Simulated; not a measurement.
## (CdS)1(CdSe)3 [0001] superlattice, started as wurtzite: phonon inputs changed

Wanted: the effect of changed and faulty phonon settings on (CdS)1(CdSe)3 [0001] superlattice, started as wurtzite.

Program: an electronic-structure code. Level of theory: DFT PBE, scalar-relativistic, plane waves, PAW. Results are calculated unless marked as measured.

This is a report of a sequence of runs, with most program output left out.

The structure was built from a prototype and need not be the compound's stable phase.

## Step 1: The starting structure

Symmetry: P3m1, No. 156, trigonal system. Conventional cell: a = 4.335 Å, b = 4.335 Å, c = 14.154 Å, α = 90.00°, β = 90.00°, γ = 120.00°. Nearest to Cd lie 1 S at 2.57 Å and 3 Se at 2.67 Å. Nearest to Cd lie 3 S at 2.61 Å and 1 Se at 2.69 Å. Cd has 4 Se at 2.67 to 2.69 Å nearest. Cd has 4 Se at 2.67 to 2.68 Å nearest. Nearest to S lie 4 Cd at 2.57 to 2.61 Å. Nearest to Se lie 4 Cd at 2.67 to 2.69 Å. Farther neighbours and most contacts between anions are not listed.

## Step 2: Linear response at the zone centre

The cell comes from relaxations at this level that are not shown. The zone centre is the only wavevector solved here; it holds the modes that light can see, as far as symmetry allows. No field response is asked.

input.yaml

```yaml
crystal:
  lattice:
    - [4.3348902029, 0.0, 0.0]
    - [-2.1674451015, 3.7541250383, 0.0]
    - [0.0, 0.0, 14.1540906719]
  atoms:
    - { symbol: Cd, position: [0.3333333333, 0.6666666667, 0.0075175507] }
    - { symbol: Cd, position: [0.6666666667, 0.3333333333, 0.242156263] }
    - { symbol: Cd, position: [0.3333333333, 0.6666666667, 0.4973572637] }
    - { symbol: Cd, position: [0.6666666667, 0.3333333333, 0.7523787871] }
    - { symbol: S, position: [0.3333333333, 0.6666666667, 0.1892109077] }
    - { symbol: Se, position: [0.6666666667, 0.3333333333, 0.4322063484] }
    - { symbol: Se, position: [0.3333333333, 0.6666666667, 0.6870980658] }
    - { symbol: Se, position: [0.6666666667, 0.3333333333, 0.9420748136] }
kpoints:
  mp_grid: { grid: [9, 9, 2] }
hamiltonian:
  xc: pbe
scf:
  occupations: { method: fixed }
output:
  eigenvalues: true
phonons:
  method: dfpt
```

Launch:

```bash
$ dft run input.yaml --threads 4 --pin off --max-ram 14336MiB --backend cpu --events-out ev --progress --plain --runs-dir out
```

Wall time 8.8 min (4 threads of Arm Neoverse V2, shared host); peak memory 2.8 GiB; 34 min of CPU time.

Numbers from this step:

* gap on the k-mesh: 0.5920 eV
* volume per atom: 28.79 Å³
* sum-rule residual before enforcement: 9.77e-5 eV/Å²
* point group: 3m
* highest optical mode at the zone centre (no LO-TO term): 258.0 cm⁻¹
* lowest optical zone-centre mode: 28.63 cm⁻¹

Without the LO-TO term. Patterns of degenerate modes are one choice out of their space. Modes at Γ, with each element's share of the kinetic energy:

```tsv
mode	frequency (cm⁻¹)	symmetry	Cd %	S %	Se %
1	0.0	acoustic	63	4	33
2	0.0	acoustic	63	4	33
3	0.0	acoustic	63	4	33
4	28.6	E	64	1	35
5	28.6	E	64	1	35
6	30.0	E	66	3	31
7	30.0	E	66	3	31
8	37.9	E	76	9	14
9	37.9	E	76	9	14
10	80.9	A1	67	0	33
11	85.2	A1	76	6	18
12	120.8	A1	93	2	6
13	157.3	A1	37	2	61
14	160.5	E	40	0	60
15	160.5	E	40	0	60
16	161.1	E	38	0	62
17	161.1	E	38	0	62
18	162.1	E	36	0	64
19	162.1	E	36	0	64
20	178.7	A1	20	1	79
21	186.4	A1	33	0	67
22	204.2	E	18	82	0
23	204.2	E	18	82	0
24	258.0	A1	12	85	3
```

Displacements in mode 4 (28.6 cm⁻¹), the largest set to 1:
```
Cd1  0.22  1.00  0.00
Cd2  0.08  0.38  0.00
Cd3 -0.20 -0.93  0.00
Cd4 -0.08 -0.35  0.00
S5   0.08  0.36  0.00
Se6 -0.19 -0.85  0.00
Se7 -0.08 -0.35  0.00
Se8  0.20  0.92  0.00
```

Displacements in mode 13 (157.3 cm⁻¹), the largest set to 1:
```
Cd1  0.00  0.00 -0.29
Cd2  0.00  0.00 -0.44
Cd3  0.00  0.00 -0.53
Cd4  0.00  0.00 -0.60
S5   0.00  0.00  0.39
Se6  0.00  0.00  1.00
Se7  0.00  0.00  0.61
Se8  0.00  0.00  0.88
```

Before it was imposed, the acoustic sum rule was missed by 9.8e-5 eV/Å². Small misses are needed for a sound result but don't prove that mesh and cutoff are converged. The lowest optical mode is real, 28.6 cm⁻¹.

## Step 3: Test: three SCF iterations

The change under test: three SCF iterations. The ground state may not be reached.

input.yaml, as its differences from that of step 2:

```diff
@@ -20,2 +20,3 @@
   occupations: { method: fixed }
+  max_iter: 3
 output:
```

Elapsed: 23 s, on 4 threads; peak memory 1 GiB.

The program's message: “did not converge after 3 iterations: dr2 = 1.14e-4 (threshold 1.00e-10), under the density mixer `msr1`, which `scf.mixing.algorithm: auto` chose by the deck's other keys (type `scf.mixing.algorithm: …”

The fault put into the input: too few SCF iterations.

## Step 4: Test: symmetry off

The change under test: symmetry off. The result should not change, only the cost.

input.yaml, as its differences from that of step 3:

```diff
@@ -14,2 +14,3 @@
     - { symbol: Se, position: [0.6666666667, 0.3333333333, 0.9420748136] }
+  symmetry: { detect: false }
 kpoints:
@@ -20,3 +21,2 @@
   occupations: { method: fixed }
-  max_iter: 3
 output:
```

Elapsed: 16 min, on 4 threads; peak memory 4.1 GiB.

The run was cut off at the time limit after its SCF cycle had converged; no result of it is taken.

The program's message: “Warning: RAYON”

## Step 5: What came out

| Property | Result |
| --- | --- |
| highest optical mode at the zone centre (no LO-TO term), base | 258 cm⁻¹ |
| lowest optical zone-centre mode, base | 28.6 cm⁻¹ |

**Reading.** With three SCF iterations the run did not converge: too few SCF iterations. With symmetry off the run was stopped at its time limit after 960 s, which says nothing on the setting. The starting cell was built on a prototype and not taken from a measurement, so the phase need not exist. These are harmonic frequencies at zero temperature: anharmonic shifts, linewidths and thermal expansion are left out.

[Logs are printed without paths, hosts, clocks, repeated set-up lines and the standing remarks that a program may print on its own settings, such as how far it seeks lower states.]

[Hosts, paths, dates, database ids (printed as entryN), source tags and the programs' standing remarks are cut or masked in the printed files.]
